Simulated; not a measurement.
Records of electronic-structure calculations.

```xyz
5
Lattice="4.178 0.000 0.000 -2.089 3.618 0.000 0.000 0.000 5.101" Properties=species:S:1:pos:R:3 pbc="T T T" subject="Cu2Rh2Au: relaxing a made-up structure" method="DFT, PBE, plane-wave PAW, files of the set soft_1, scalar-relativistic, ferromagnetic start, cell and ions relaxed at zero pressure; PAW set soft_1" program="unnamed code" settings="cutoff 420 eV, 8×8×6 k-mesh, Fermi-Dirac occupations, smearing width 0.05 eV, collinear spin, PAW set soft 1, starting moments 0 0.6 0.6 0.6 0.6 μB" cost="1 run, 82 s in all on 4 threads of Intel Xeon Platinum 8488C (Sapphire Rapids), shared host (the runs of this entry)" notes="The run is spin-polarised, with a total moment of 2.15 μB a cell (absolute 2.32). Spin-orbit coupling is left out, which can matter for elements this heavy." space_group_relaxed="P-3m1" conventional_cell="a = 4.178, b = 4.178, c = 5.101 Å; α = 90.0°, β = 90.0°, γ = 120.0°" volume_per_atom="15.42 Å³ (guess 13.95)" total_moment="2.15 μB in the cell of 5 atoms"
Au    0.000    0.000    0.000
Rh    0.000    2.412    3.213
Rh    2.089    1.206    1.888
Cu    0.000    2.412    0.749
Cu    2.089    1.206    4.352
```

[Logs are printed without paths, hosts, clocks, repeated set-up lines and the standing remarks that a program may print on its own settings, such as how far it seeks lower states.]

[Hosts, paths, dates, database ids (printed as entryN), source tags and the programs' standing remarks are cut or masked in the printed files.]
